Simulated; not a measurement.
Consider Nb2NF2 MXene under Ta2N(OH)2 MXene, AC.

The cell holds 12 atoms: 2 F, 2 Nb, 2 N, 2 H, 2 O and 2 Ta. Cell: a = 3.214 Å, b = 3.214 Å, c = 30.502 Å, α = 90.0°, β = 90.0°, γ = 120.0°. Regions: layer 1: Nb2NF2 MXene, 5 atoms (2 F, 2 Nb and 1 N); layer 2: Ta2N(OH)2 MXene, 7 atoms (2 H, 2 O, 2 Ta and 1 N). Vacuum lies along c.

```xyz
12
Lattice="3.2139 0.0000 0.0000 -1.6070 2.7833 0.0000 0.0000 0.0000 30.5017" Properties=species:S:1:pos:R:3
F     0.0000    1.8556    9.0000
Nb    1.6070    0.9278   10.2679
N     0.0000    0.0000   11.2914
Nb    0.0000    1.8556   12.2615
F     1.6070    0.9278   13.6738
H     0.0000    0.0000   14.9989
O     0.0000    0.0000   15.9830
Ta    0.0000    1.8556   17.2096
N     1.6070    0.9278   18.2442
Ta    0.0000    0.0000   19.2712
O     0.0000    1.8556   20.5133
H     0.0000    1.8556   21.5017
```

Level of theory: plane-wave DFT, LDA, built-in PAW. Run with cutoff 420 eV, 18×18×1 k-mesh, smearing width 0.02585 eV, 2 layers, PAW set soft 2. The first relaxation ran with spin and lost its moment, and the later runs have none; other magnetic states were not tried. Spin-orbit coupling is left out, which matters for the bands of elements this heavy.

Q: Predict the electronic bands.

An even count of 90 valence electrons could fill 45 bands, but bands overlap in energy here, so the system is a metal. Of the bands kept, 7 cross the Fermi level on this path.

The electronic bands at the labelled points (eV, zero at the Fermi level):

| point | band 43 | band 44 | band 45 | band 46 | band 47 | band 48 | band 49 | band 50 |
| --- | --- | --- | --- | --- | --- | --- | --- | --- |
| Γ | -2.39 | -2.39 | -0.84 | -0.48 | -0.36 | -0.11 | -0.03 | 0.93 |
| halfway | -1.40 | -1.03 | -0.68 | -0.52 | 0.37 | 0.54 | 0.93 | 1.30 |
| M | 0.17 | 0.25 | 0.59 | 0.64 | 0.90 | 1.32 | 1.49 | 1.76 |
| halfway | -0.81 | -0.48 | -0.23 | -0.19 | 1.49 | 1.58 | 1.73 | 1.84 |
| K | -1.63 | -1.59 | -1.58 | -1.03 | 1.53 | 1.70 | 1.83 | 1.97 |
| halfway | -2.08 | -1.98 | 0.05 | 0.44 | 0.60 | 0.83 | 0.96 | 1.23 |
| Γ | -2.39 | -2.39 | -0.84 | -0.48 | -0.36 | -0.11 | -0.03 | 0.93 |

Wall times in the study that this comes from, which may hold more runs than are used here (TaNbHNOF, 12 atoms, cutoff 420 eV), all on 4 threads of Intel Xeon Platinum 8375C at 2.90GHz (Ice Lake), shared host:

| run | level | k-mesh | runs | wall time |
| --- | --- | --- | --- | --- |
| cell relaxation | LDA, spin-polarised | 12×12×1 | 1 | 13 min |
| SCF, bands and DOS | LDA | 18×18×1 | 2 | 66 to 82 s each |
| SCF and bands | LDA | 18×18×1 | 3 | 32 to 35 s each |
| relaxation of atoms | LDA | 12×12×1 | 2 | 37 to 49 s each |
| SCF and bands (altered settings) | PBEsol | 18×18×1 | 1 | 34 s |
| SCF and bands (altered settings) | LDA | 1×1×1 | 1 | 8 s |

[Logs are printed without paths, hosts, clocks, repeated set-up lines and the standing remarks that a program may print on its own settings, such as how far it seeks lower states.]

[Hosts, paths, dates, database ids (printed as entryN), source tags and the programs' standing remarks are cut or masked in the printed files.]

[Maps of the electrostatic potential energy from the program leave out the sawtooth potential of an applied field or a dipole correction, so their vacuum need not be flat; planar profiles and work functions include it.]
